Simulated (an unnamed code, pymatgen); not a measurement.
# Diffraction from ZnMo with vacancies on the Mo site 1

Space group Fm-3m (no. 225), a = 5.0785 Å.

```csv
site,atom,x,y,z
4b,Mo,1/2,0,0
4a,Zn,0,0,0
```

A made-up structure: cell and coordinates come from a PBE relaxation of a made-up starting structure.

The pattern is calculated, not measured: kinematic powder X-ray diffraction, neutral independent atoms without anomalous dispersion, Lorentz-polarisation factor of an unpolarised beam without monochromator (pymatgen; isotropic B of 0.37 Å² (Mo) and 0.59 Å² (Zn)).

Radiation: Cu Kα (mean) X-rays, λ = 1.54184 Å; lines of intensity 0.1 or more. Sites are counted in the order of the table. The series: vacancies on the Mo site 1. At x = 0.15 the mixed sites hold 0.85 Mo (multiplicity 4), and the other members scale with x.

Line positions don't change along the series; relative intensities do.

| 2θ (°) | hkl | x = 0 | 0.05 | 0.15 |
| --- | --- | --- | --- | --- |
| 30.49 | 111 | 5.1 | 3.6 | 1.3 |
| 35.35 | 200 | 100.0 | 100.0 | 100.0 |
| 50.85 | 220 | 65.8 | 65.8 | 65.8 |
| 60.46 | 311 | 2.2 | 1.6 | 0.6 |
| 63.45 | 222 | 21.2 | 21.1 | 21.1 |
| 74.77 | 400 | 9.4 | 9.4 | 9.3 |
| 82.86 | 331 | 1.1 | 0.8 | 0.4 |
| 85.51 | 420 | 25.8 | 25.7 | 25.6 |

Among lines that reach an intensity of 2 and stay in both lists, at x = 0.15 111 falls most (5.1 to 1.3). Each list is scaled to its own strongest line, so a change of that line moves all others; ratios of lines are what counts.

Q: Read x from I(200) = 100.00, I(111) = 2.35.

The ratio I(200)/I(111) runs 19.493 at 0, 27.397 at 0.05, 78.125 at 0.15. The sample's 42.553 interpolates to 0.092 on a logarithmic scale of the ratio; the value used was 0.1.

The same ends with neutrons of λ = 2.52 Å (no thermal factor), 2θ from 0° to 150°, the lines of either list (24 at most); a dash means under 0.1:

```csv
2θ (°),hkl,x = 0,0.15
50.90,111,1.0,-
59.50,200,82.1,82.1
89.13,220,100.0,100.0
110.75,311,1.3,-
118.51,222,61.9,61.9
```

Wall times in the study that this comes from, which may hold more runs than are used here (ZnMo), all on 4 threads of AMD EPYC 7B13 (Zen 3), shared host:

| program | run | level | atoms | k-mesh | cutoff | runs | wall time |
| --- | --- | --- | --- | --- | --- | --- | --- |
| pymatgen | X-ray powder pattern | – | – | – | – | 4 | 1.3 to 1.4 s each |
| pymatgen | neutron powder pattern | – | – | – | – | 2 | 1.4 s each |
| unnamed code | cell relaxation | PBE | 2 | 10×10×10 | 420 eV | 1 | 3.1 s |

[Logs are printed without paths, hosts, clocks, repeated set-up lines and the standing remarks that a program may print on its own settings, such as how far it seeks lower states.]

[A formula made up here can match a known compound.]
